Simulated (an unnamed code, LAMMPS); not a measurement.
# A ladder of settings on liquid Al56Cu44 (at. %) at 1700 K (71 atoms)

One fixed geometry of liquid Al56Cu44 (at. %) at 1700 K (71 atoms) is solved on a ladder of settings. A setting counts as converged where the r.m.s. difference of forces stays under 1 % of the r.m.s. force.

Program: the unnamed code. Level of theory: Kohn-Sham DFT, PBE, PAW (set soft_2), plane waves. Results are calculated unless marked as measured.

Report form: the programs' logs are mostly left out.

## 1. The structure

The cell holds 71 atoms: 40 Al and 31 Cu. Its edges and angles: a = 10.673 Å, b = 10.673 Å, c = 10.673 Å, α = 90.0°, β = 90.0°, γ = 90.0°. 71 atoms (40 Al, 31 Cu) placed at random at 4.38 g/cm³, melted at 1800 K for 10 ps at fixed volume with the EAM Al-Cu potential (Cai and Ye, Phys. Rev. B 54, 8398 (1996)). Snapshot at the end of a hold of 10 ps at 1700 K and zero pressure.

What the set-up can't give: The network of bonds at the start is that of the classical potential that made the cell, and needn't be the one that DFT or experiment would give. The electron count is odd and the run has no spin polarisation.

## 2. The classical run that made the cell

A classical potential supplies the starting structure, since it reaches far longer times than DFT.

This step: classical MD, EAM Al-Cu potential (Cai and Ye, Phys. Rev. B 54, 8398 (1996)) (LAMMPS 22 Jul 2025 - Update 4).

in.lmp reads:

```
# melt-quench of Al40Cu31
units metal
atom_style atomic
boundary p p p
region box block 0 10.4991 0 10.4991 0 10.4991
create_box 2 box
mass 1 26.9815   # Al
mass 2 63.5460   # Cu
create_atoms 1 random 40 556737 NULL overlap 1.83 maxtry 2000
create_atoms 2 random 31 556744 NULL overlap 1.83 maxtry 2000
pair_style eam/alloy
pair_coeff * * AlCu.eam.alloy Al Cu
neigh_modify delay 0 every 1 check yes
thermo_style custom step time temp pe press density
thermo_modify norm yes
timestep 0.002
thermo 100
min_style cg
minimize 1e-4 1e-4 200 2000
reset_timestep 0
velocity all create 1800 556738 mom yes dist gaussian
fix lim all nve/limit 0.05
fix lan all langevin 1800 1800 0.2 556739 zero yes
thermo 500
run 1000 post no
unfix lim
unfix lan
thermo 833
fix md all nvt temp 1800 1800 0.2
run 5000 post no
unfix md
thermo 833
fix md all npt temp 1800 1700 0.2 iso 0 0 2
run 2500 post no
unfix md
compute msd all msd com yes
thermo 1250
fix md all npt temp 1700 1700 0.2 iso 0 0 2
run 5000 post no
print "== T1700: mean square displacement over the hold $(c_msd[4]:%.2f) A^2"
unfix md
uncompute msd
write_dump all custom T1700.dump id type xs ys zs modify sort id
```

Command:

```
$ lmp -in in.lmp -log none -nocite
```

## 3. Plane-wave single point

This run is the reference for what follows, at a cutoff of 420 eV.

input.yaml reads:

```yaml
crystal:
  lattice:
    - [10.67289, 0.0, 0.0]
    - [0.0, 10.67289, 0.0]
    - [0.0, 0.0, 10.67289]
  atoms:
    - { symbol: Al, position: [0.04921, 0.91749, 0.50602] }
    - { symbol: Al, position: [0.34695, 0.31794, 0.01286] }
    - { symbol: Al, position: [0.72055, 0.89284, 0.96138] }
    - { symbol: Al, position: [0.36994, 0.07925, 0.91815] }
    - { symbol: Al, position: [0.30064, 0.13127, 0.15615] }
    - { symbol: Al, position: [0.52098, 0.5464, 0.06819] }
    - { symbol: Al, position: [0.37788, 0.14595, 0.47982] }
    - { symbol: Al, position: [0.58924, 0.32152, 0.03366] }
[... 59 atom lines left out ...]
    - { symbol: Cu, position: [0.75496, 0.18031, 0.91661] }
    - { symbol: Cu, position: [0.10354, 0.2585, 0.53271] }
    - { symbol: Cu, position: [0.43234, 0.61879, 0.54956] }
    - { symbol: Cu, position: [0.18802, 0.47457, 0.08219] }
kpoints:
  mp_grid: { grid: [2, 2, 2] }
hamiltonian:
  xc: pbe
scf:
  occupations: { method: methfessel_paxton, width: 0.15 }
output:
  forces: true
  stress: true
  populations: true
  dos:
    method: { smearing: { sigma: 0.08 } }
    de: 0.1
    projected: { site_lists: { Al: [Al], Cu: [Cu] } }
  eigenvalues: true
  write_density: true
  write_potential: true
  volumetric_format: npy
  elf: true
```

Command:

```
$ dft run input.yaml --threads 4 --pin off --max-ram 8192MiB --backend cpu --events-out ev --progress --plain --runs-dir out
```

It took 5.1 min on 4 threads of Arm Neoverse V1, shared host; peak memory 6.2 GiB; 20 min of CPU time.

The program notes that it cut back its work space to fit the memory limit.

Numbers from this run:

* free energy: -226862.1470 eV
* free energy per atom: -3195.2415 eV/atom
* SCF cycles: 12
* pressure: -1.547 GPa
* r.m.s. force component: 0.8398 eV/Å
* longest force: 3.559 eV/Å
* Fermi energy: 8.785 eV
* levels partly filled by over 2 per cent: 27
* spilling of the projection: 0.006228

The r.m.s. force component of 0.84 eV/Å and the pressure of -1.5 GPa set the scale for the differences below.

## 4. Cutoff 300 eV

The basis is cut, and this run measures the price in accuracy. It goes from 420 to 300 eV.

Edit input.yaml of step 3 so:

```diff
@@ -22,5 +22,3 @@
   eigenvalues: true
-  write_density: true
-  write_potential: true
-  volumetric_format: npy
-  elf: true
+basis:
+  ecutwfc: "300 eV"
```

It took 3 min on 4 threads; peak memory 6.1 GiB.

The program notes that the cutoff lies under the one recommended for these potentials.

Forces differ from the reference by 20 meV/Å r.m.s., 2.4 % of their size, over a tolerance of 1 %; the energy by +136 meV/atom and the pressure by +0.45 GPa. The setting is coarser than the default on purpose.

## 5. Γ point alone

Γ alone is the cheapest sampling; it is sound only if the cell is large enough.

input.yaml, the sections that differ from step 4:

```yaml
kpoints:
  mp_grid: { grid: [1, 1, 1] }
output:
  forces: true
  stress: true
  populations: intrinsic
  dos:
    method: { smearing: { sigma: 0.08 } }
    de: 0.1
    projected: { site_lists: { Al: [Al], Cu: [Cu] } }
  eigenvalues: true
# crystal, hamiltonian, scf: as in step 4
# basis: removed
```

Run time: 30 s. Hardware: 4 threads; peak memory 1.7 GiB.

Forces differ from the reference by 151 meV/Å r.m.s., 18 % of their size, far over a tolerance of 1 %; the energy by -93 meV/atom and the pressure by -0.53 GPa. The setting is coarser than the default on purpose.

## 6. Dispersion D3(BJ)+ATM

Semilocal functionals miss long-range dispersion, so a term for it is added. Such a term doesn't depend on the density, so the levels stay.

This step: Kohn-Sham DFT, PBE+D3(BJ) with three-body term, PAW (set soft_2), plane waves (unnamed code).

input.yaml, the sections that differ from step 5:

```yaml
kpoints:
  mp_grid: { grid: [2, 2, 2] }
hamiltonian:
  xc: pbe
  dispersion: d3bjatm
output:
  forces: true
  stress: true
  populations: true
  dos:
    method: { smearing: { sigma: 0.1 } }
    de: 0.1
    projected: { site_lists: { Al: [Al], Cu: [Cu] } }
  eigenvalues: true
# crystal, scf: as in step 5
```

It took 4.7 min on 4 threads; peak memory 6.3 GiB; 19 min of CPU time.

Forces differ from the reference by 8.7 meV/Å r.m.s., 1.0 % of their size; the pressure by -3.0 GPa.

## 7. Functional revPBE

This functional strengthens the gradient correction of exchange, which tends to weaken binding against PBE.

This step: Kohn-Sham DFT, revPBE, PAW (set soft_2), plane waves (unnamed code).

Edit input.yaml of step 6 so:

```diff
@@ -10,4 +10,3 @@
 hamiltonian:
-  xc: pbe
-  dispersion: d3bjatm
+  xc: revpbe
 scf:
```

It took 4.4 min on 4 threads; peak memory 6.2 GiB.

Forces differ from the reference by 38 meV/Å r.m.s., 4.5 % of their size; the pressure by +1.5 GPa.

## 8. The ladder side by side

Each row is set against the plane-wave reference (Kohn-Sham DFT, PBE, PAW (set soft_2), plane waves; r.m.s. force component 0.840 eV/Å). Energies are set beside the reference only for runs with its functional, potentials and electron count. The program adds a Pulay correction for the finite basis to its stress, so pressure follows the cutoff otherwise than in a code without one. Times are for 4 threads of Arm Neoverse V1, shared host. The reference's time includes ELF and grids, which some other runs skip.

| run | Δ force, r.m.s. (meV/Å) | share of r.m.s. force (%) | Δ energy (meV/atom) | Δ pressure (GPa) | cycles | time | host memory (GiB) |
| --- | --- | --- | --- | --- | --- | --- | --- |
| reference | - | - | - | - | 12 | 5.1 min | 6.2 |
| cutoff 300 eV | 19.9 | 2.37 | 136 | 0.452 | 12 | 3 min | 6.1 |
| Γ point alone | 151 | 17.9 | -92.7 | -0.526 | 13 | 30 s | 1.7 |
| dispersion D3(BJ)+ATM | 8.71 | 1.04 | - | -2.95 | 12 | 4.7 min | 6.3 |
| functional revPBE | 38.2 | 4.55 | - | 1.55 | 12 | 4.4 min | 6.2 |

## 9. What the reference run shows

The comparisons rest on this run, so its electronic structure is set out here.

Length of the force by element:

| element | coordination | atoms | mean length of the force (eV/Å) | spread | least | most |
| --- | --- | --- | --- | --- | --- | --- |
| Al | all | 40 | 1.35 | 0.684 | 0.381 | 3.32 |
| Cu | all | 31 | 1.11 | 0.816 | 0.262 | 3.56 |

States in the cell by windows of 1 eV, zero at the Fermi level; the larger projections on atomic orbitals stand beside the total:

| from (eV) | to (eV) | total | Cu d | Al p | Al s | Cu s |
| --- | --- | --- | --- | --- | --- | --- |
| -18 | -10 | 0.0 | 0.0 | 0.0 | 0.0 | 0.0 |
| -10 | -9 | 4.7 | 0.0 | 1.0 | 2.3 | 1.3 |
| -9 | -8 | 9.9 | 0.2 | 3.5 | 4.3 | 2.0 |
| -8 | -7 | 10.8 | 0.4 | 4.4 | 4.1 | 1.9 |
| -7 | -6 | 16.9 | 1.3 | 7.3 | 5.8 | 2.4 |
| -6 | -5 | 21.5 | 4.7 | 8.4 | 5.7 | 2.5 |
| -5 | -4 | 54.9 | 34.7 | 11.7 | 4.9 | 3.4 |
| -4 | -3 | 144.9 | 125.7 | 13.1 | 2.9 | 2.5 |
| -3 | -2 | 134.3 | 117.2 | 11.3 | 3.1 | 2.0 |
| -2 | -1 | 33.9 | 13.5 | 13.2 | 3.9 | 2.4 |
| -1 | 0 | 28.7 | 4.6 | 15.2 | 4.6 | 2.7 |
| 0 | 1 | 26.8 | 2.4 | 13.9 | 4.9 | 3.2 |
| 1 | 2 | 28.1 | 1.5 | 14.5 | 4.9 | 3.6 |
| 2 | 3 | 29.8 | 1.1 | 14.8 | 4.8 | 3.9 |

The curve was stored every 0.100 eV, coarse against its broadening of 0.08 eV, so these counts are rough.

The stored curve holds about 460 of the 709 electrons; the rest, give or take the few that broadening carries across the Fermi level, lie in deeper levels below its range.

The levels nearest the highest filled one (over half full), pooled over k-points and spins:

| level less the highest filled one (eV) | occupation |
| --- | --- |
| -0.0455 | 1.51 |
| -0.04 | 1.45 |
| -0.0395 | 1.45 |
| -0.0394 | 1.45 |
| -0.0284 | 1.33 |
| 0 | 1.02 |
| 0.0136 | 0.869 |
| 0.0145 | 0.859 |
| 0.0159 | 0.844 |
| 0.02 | 0.798 |
| 0.0459 | 0.527 |
| 0.0489 | 0.498 |

Valence density in the ac plane at fractional y = 0.698, with atoms of Al and Cu within 0.2 Å of it. It is the smooth field of the valence electrons, not physical close to the nuclei.

Ten steps, logarithmic in the rise over the least value, from '0' (0 e/Å³) to '9' (45 e/Å³), each cell a mean:
```
000100000000000000000000000000
000000000000000000000000000000
000000000000000121100000000000
000000000000000122100000000000
000000001110000111000000000000
000000014763000000000000000000
000000026984100000000000000000
000000014763100000000000000000
000000001111000000000000000000
000012210000111100000000000011
310258731001121100000000000256
621269841000111000001110001599
520136520000000000025641001478
100001100000000000138973000122
000000000000000000026752000000
000000000000000000001211000000
000000121000000000000000000000
000001454200000000000000000000
000001464200000000000000111100
000001232100000000000001454100
012321000000000000000003686300
037862100000000000000002565200
148973100000000000000000121000
024541000000000000000000000000
```
Columns run along a (10.7 Å), rows up along c (10.7 Å). Atoms in or near the plane, at fractional coordinates: Al at (0.47, 0.31), Al at (0.32, 0.01), Cu at (0.18, 0.52), Cu at (0.32, 0.72), Cu at (0.10, 0.07), Cu at (0.96, 0.50), Cu at (0.70, 0.42).

ELF in the ac plane at fractional y = 0.698, with atoms of Al and Cu within 0.2 Å of it. It is the smooth field of the valence electrons, not physical close to the nuclei.

Ten even steps from '_' (0.08) to '@' (0.90), each cell a mean:
```
::........::====..____::++==--::::::....____::==********++--
--::::::::::----==----====--................--++**++++++==--
====++==----::----====--::::............::--++##%%##**++==--
****++======----::::::::::::............--++##@@@@@@%%**====
**++....::++==::..........::..........--++++**%%@@@@%%++==++
**==....::++--....----......::::..::--==**==--==%%%%##==--==
==++====++++::..--%%**::....::::----==++**++----****==::..::
::========--::..::==--....::--==========++++++++++==::..__..
..::--::::..............::--==++++======----==----::..____..
....::............::::....::==****++++==::::::........__..__
........::++--....::::......::++****++--::..........__..::--
--......--%%**::............::--++==--..........::..__::##%%
::........--::..........::::--====::....::--::..::::....==++
....................::--==++****==::....++##==..::==--::....
::......::::........--++**++++****==....--==::..--++++++==::
::....::--::::....::++##==____..++++--........::======++++==
::....::--::........++##--__::__==++--::....::--======++++==
::....::::....::::..--**++....--**++--......::--++++****++--
......::::..::--::..::==++**##%%%%**--..__..::::::::--====--
........::............::--++##%%%%**==::..........::::..::::
..__........::::::--------++**######++::........--**--......
__..==**--..::==++====++****########++--........::--::......
....++%%==..--**--____==##########**==::................::::
....::::....==++______..****++++++==--..____::--==========--
```
Columns run along a (10.7 Å), rows up along c (10.7 Å). Atoms in or near the plane, at fractional coordinates: Al at (0.47, 0.31), Al at (0.32, 0.01), Cu at (0.18, 0.52), Cu at (0.32, 0.72), Cu at (0.10, 0.07), Cu at (0.96, 0.50), Cu at (0.70, 0.42).

Within 0.4 eV of the Fermi level the largest share is Al p (56 % of the projected weight).

## 10. Distances and neighbours

These statistics describe the geometry on which the runs were made.

Density 4.16 g/cm³, 17.12 Å³ an atom.

Pair distribution functions g(r), in bins of 0.1 Å:

| r (Å) | total | Al-Al | Al-Cu | Cu-Cu |
| --- | --- | --- | --- | --- |
| 1.95 | 0.00 | 0.00 | 0.00 | 0.00 |
| 2.05 | 0.18 | 0.00 | 0.36 | 0.00 |
| 2.15 | 0.08 | 0.00 | 0.17 | 0.00 |
| 2.25 | 0.60 | 0.00 | 0.77 | 1.17 |
| 2.35 | 1.31 | 0.65 | 1.68 | 1.47 |
| 2.45 | 1.54 | 0.40 | 1.81 | 2.71 |
| 2.55 | 2.36 | 2.23 | 2.41 | 2.45 |
| 2.65 | 2.30 | 2.06 | 2.91 | 1.14 |
| 2.75 | 2.48 | 3.03 | 2.47 | 1.58 |
| 2.85 | 1.28 | 1.49 | 1.25 | 1.00 |
| 2.95 | 1.41 | 1.53 | 0.99 | 2.31 |
| 3.05 | 1.53 | 2.07 | 1.17 | 1.53 |
| 3.15 | 0.97 | 0.85 | 1.19 | 0.61 |
| 3.25 | 0.80 | 1.14 | 0.74 | 0.38 |
| 3.35 | 0.92 | 0.86 | 0.97 | 0.91 |
| 3.45 | 0.84 | 0.81 | 0.92 | 0.68 |
| 3.55 | 0.70 | 0.48 | 0.92 | 0.48 |
| 3.65 | 0.64 | 0.37 | 0.88 | 0.45 |
| 3.75 | 0.57 | 0.34 | 0.78 | 0.43 |
| 3.85 | 0.75 | 0.90 | 0.52 | 1.08 |
| 3.95 | 0.67 | 0.70 | 0.70 | 0.52 |
| 4.05 | 0.77 | 0.82 | 0.85 | 0.49 |
| 4.15 | 0.89 | 0.70 | 0.86 | 1.29 |
| 4.25 | 1.00 | 1.07 | 0.95 | 1.01 |
| 4.35 | 0.89 | 0.83 | 0.70 | 1.49 |
| 4.45 | 0.93 | 1.16 | 0.75 | 1.02 |
| 4.55 | 1.11 | 1.23 | 1.09 | 0.97 |
| 4.65 | 0.98 | 0.67 | 1.19 | 0.93 |
| 4.75 | 1.16 | 1.18 | 1.25 | 0.89 |
| 4.85 | 1.24 | 1.29 | 1.30 | 1.03 |
| 4.95 | 1.10 | 0.94 | 1.08 | 1.40 |
| 5.05 | 1.20 | 1.09 | 1.41 | 0.87 |
| 5.15 | 1.16 | 1.37 | 1.06 | 1.07 |
| 5.25 | 1.11 | 1.05 | 1.02 | 1.46 |

Neighbours by pair of elements; one cutoff, the widest of the pairs' first minima of g(r), serves all pairs of this metal:

| pair A-B | cutoff (Å) | bonds | mean length (Å) | spread (Å) | shortest (Å) | B about A | A about B |
| --- | --- | --- | --- | --- | --- | --- | --- |
| Al-Al | 3.27 | 98 | 2.84 | 0.226 | 2.31 | 4.9 | 4.9 |
| Al-Cu | 3.27 | 167 | 2.74 | 0.281 | 2.07 | 4.17 | 5.39 |
| Cu-Cu | 3.27 | 58 | 2.73 | 0.269 | 2.30 | 3.74 | 3.74 |

The cutoff for Al-Al falls short of the minimum of g(r), so counts run low and odd coordinations can be artefacts.

How many atoms have how many bonded neighbours:

| element | mean | 6 | 7 | 8 | 9 | 10 | 11 | 12 |
| --- | --- | --- | --- | --- | --- | --- | --- | --- |
| Al | 9.07 | 1 | 1 | 11 | 14 | 8 | 4 | 1 |
| Cu | 9.13 | 0 | 2 | 8 | 9 | 9 | 2 | 1 |

The surroundings of Cu47, picked at random, nearest first, numbered as they follow in the input and with coordinates relative to it.

| atom | x | y | z | distance (Å) | bonds | Fx | Fy | Fz (eV/Å) |
| --- | --- | --- | --- | --- | --- | --- | --- | --- |
| Cu47 | 0.00 | 0.00 | 0.00 | 0.00 | 10 | -0.37 | -0.64 | -0.69 |
| Al1 | -1.42 | -1.63 | 0.56 | 2.24 | 9 | 1.09 | -1.88 | -0.09 |
| Al7 | 2.08 | 0.80 | 0.28 | 2.25 | 10 | 0.99 | 0.77 | -2.50 |
| Cu42 | 0.12 | 1.84 | -1.42 | 2.33 | 8 | -0.19 | 1.13 | -0.47 |
| Cu69 | -0.84 | 2.01 | 0.84 | 2.33 | 9 | -0.32 | -0.23 | 0.35 |
| Al22 | 1.44 | -1.94 | 0.80 | 2.54 | 11 | 0.17 | -0.49 | -0.24 |
| Al25 | -0.10 | -0.42 | 2.52 | 2.56 | 12 | 0.50 | 1.08 | 0.44 |
| Cu56 | -2.76 | 0.24 | -0.04 | 2.77 | 9 | -0.10 | 0.67 | -0.61 |
| Al9 | 2.40 | -0.88 | -1.88 | 3.17 | 11 | 1.26 | -2.34 | 1.49 |
| Cu59 | -1.70 | -0.11 | -2.70 | 3.19 | 10 | 0.65 | 0.18 | 0.08 |
| Cu50 | 2.04 | 0.93 | 2.37 | 3.26 | 10 | -0.19 | -0.12 | 3.17 |
| Al5 | 1.26 | 0.65 | -3.18 | 3.48 | 9 | -1.20 | 1.52 | -0.86 |
| Cu54 | -2.18 | -2.37 | -2.02 | 3.81 | 9 | 0.26 | -0.29 | 0.21 |

The column of bonds counts only the pairs Al-Al within 3.27 Å, Al-Cu within 3.27 Å, Cu-Cu within 3.27 Å; other neighbours, such as metal atoms beside each other in a compound, aren't counted, and periodic images can show an atom twice.

## 11. Results

* free energy per atom: -3195.2415 eV/atom
* pressure: -1.547 GPa
* r.m.s. force component: 0.8398 eV/Å
* wall time of the 5 DFT runs: 18 min

What this shows: No finished run tests a higher cutoff or a denser k-mesh on its own, so convergence there is open, and in a cell without a clear gap sampling can be the largest error. Of the numerical variants, cutoff 300 eV (2.4 %) and Γ point alone (18 %) lie over 1 %. Among the changes of functional, dispersion, potentials or spin set against this reference, functional revPBE moves the forces most, by 38 meV/Å r.m.s. (4.5 %).

27 levels are partly filled, by over 2 % (on the run's k-points), as in a metal.

Caveats: The force components of 0.84 eV/Å r.m.s. come partly from thermal motion and partly from the difference between the classical potential and DFT. The pressure of -1.5 GPa is that of one thermal frame, in which the classical model's bond lengths enter as well as the volume, without the kinetic term.

[Logs are printed without paths, hosts, clocks, repeated set-up lines and the standing remarks that a program may print on its own settings, such as how far it seeks lower states.]

[Hosts, paths, dates, database ids (printed as entryN), source tags and the programs' standing remarks are cut or masked in the printed files.]
